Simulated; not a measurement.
## Mo(110) / 6.0 Å vacuum / V(110) under bias

Wanted: I(V), the biased transmission and the potential profile of Mo(110) / 6.0 Å vacuum / V(110).

Calculated with an electronic-structure code; plane-wave DFT, PBE, PAW files; density and current solved under bias between two reservoirs (Landauer), atoms on ideal sites; PAW set soft_1.

The cell holds 24 atoms: 11 Mo and 13 V. Its edges and angles: a = 2.725 Å, b = 2.725 Å, c = 65.993 Å, α = 90.0°, β = 90.0°, γ = 109.5°. It derives from Mo and V. Regions: left lead, 11 atoms (11 Mo); right lead, 13 atoms (13 V). Vacuum lies along c.

* conductance at 0 V: 5.7e13 S/m²
* current density at -1.6 V: -4.18e13 A/m²
* current density at -0.8 V: -3.26e13 A/m²
* current density at 0.8 V: 2.84e13 A/m²
* current density at 1.6 V: 5.42e13 A/m²
* voltage drop at 1.6 V: 1.56 V

What this shows: The junction passes 5.4e13 A/m² at 1.6 V and has a conductance of 5.7e13 S/m² at 0 V. With 0.052 G0 per surface cell the junction lies between tunnelling and contact. 97.6 % of the bias falls between the cuts in the two leads at 1.6 V, the rest at the reservoirs. From 0.8 to 1.6 V in size, I/V changes by a factor of 0.95 on the positive branch (near linear) and 0.64 on the negative one (sublinear). The conductance at 0 V is 1.6 times I/V at 0.8 V: the window of that bias is wider than the energies solved at 0 V, so the cause isn't traced. At ±1.6 V the current is 1.3 times larger when the lower lead has the higher Fermi level, and the half mesh gives the same sense (1.5). The leads' potential fails to repeat by up to 90 meV, more than the few hundredths of an eV wanted. The program's estimate of what unresolved edges and levels may hide is 0.45 times the current at worst; it passes a fifth at -0.8 V, so those currents, and ratios taken from them, are uncertain by as much. On every other k-point the current differs by up to 27 % (at -0.8 V), so the mesh isn't converged. V(110) is stretched by 4.0 % in plane to fit Mo(110), at its own atomic volume. 1 further run is left out: refused by the program, or repeats without effect or without named leads.

Q: Write an input and a launch command for the first run that leads to these results.

A: The input that was run:

The input, input.yaml:

```yaml
crystal:
  lattice:
    - [1.5735, -2.2252650404, 0.0]
    - [1.5735, 2.2252650404, 0.0]
    - [0.0, 0.0, 65.9925858374]
  atoms:
    - { symbol: Mo, position: [0.0, 0.0, 0.1060725218] }
    - { symbol: Mo, position: [0.5, 0.5, 0.1397924467] }
    - { symbol: Mo, position: [0.0, 0.0, 0.1735123717] }
    - { symbol: Mo, position: [0.5, 0.5, 0.2072322966] }
    - { symbol: Mo, position: [0.0, 0.0, 0.2409522215] }
    - { symbol: Mo, position: [0.5, 0.5, 0.2746721465] }
    - { symbol: Mo, position: [0.0, 0.0, 0.3083920714] }
    - { symbol: Mo, position: [0.5, 0.5, 0.3421119963] }
    - { symbol: Mo, position: [0.0, 0.0, 0.3758319212] }
    - { symbol: Mo, position: [0.5, 0.5, 0.4095518462] }
    - { symbol: Mo, position: [0.0, 0.0, 0.4432717711] }
    - { symbol: V, position: [0.0, 0.0, 0.5341910755] }
    - { symbol: V, position: [0.5, 0.5, 0.5641691091] }
    - { symbol: V, position: [0.0, 0.0, 0.5941471426] }
    - { symbol: V, position: [0.5, 0.5, 0.6241251762] }
    - { symbol: V, position: [0.0, 0.0, 0.6541032097] }
    - { symbol: V, position: [0.5, 0.5, 0.6840812433] }
    - { symbol: V, position: [0.0, 0.0, 0.7140592769] }
    - { symbol: V, position: [0.5, 0.5, 0.7440373104] }
    - { symbol: V, position: [0.0, 0.0, 0.774015344] }
    - { symbol: V, position: [0.5, 0.5, 0.8039933775] }
    - { symbol: V, position: [0.0, 0.0, 0.8339714111] }
    - { symbol: V, position: [0.5, 0.5, 0.8639494446] }
    - { symbol: V, position: [0.0, 0.0, 0.8939274782] }
kpoints:
  mp_grid: { grid: [8, 8, 1] }
hamiltonian:
  xc: pbe
  pseudopotentials: { kind: paw, paw: { folder: soft_1 } }
scf:
  occupations: { method: fermi_dirac, width: 0.1 }
  max_iter: 80
output:
  current_voltage:
    leads: [[4, 6], [16, 18]]
    bias: [0.8, -0.8, 1.6, -1.6]
    kmesh: [16, 16]
    de: 0.036
    electrode_ends: [10, 11]
  write_potential: true
  write_density: true
  volumetric_format: npy
  elf: true
```

Launch:

```
$ dft run input.yaml --threads 4 --pin off --max-ram 15360MiB --backend cpu --events-out ev --progress --plain --runs-dir out
```

Measured cost: 53 min on 4 threads of Arm Neoverse V1, shared host (SCF and current under bias, PBE, V13Mo11, 24 atoms, k-mesh 8×8×1, cutoff 420 eV).

[Logs are printed without paths, hosts, clocks, repeated set-up lines and the standing remarks that a program may print on its own settings, such as how far it seeks lower states.]

[Hosts, paths, dates, database ids (printed as entryN), source tags and the programs' standing remarks are cut or masked in the printed files.]
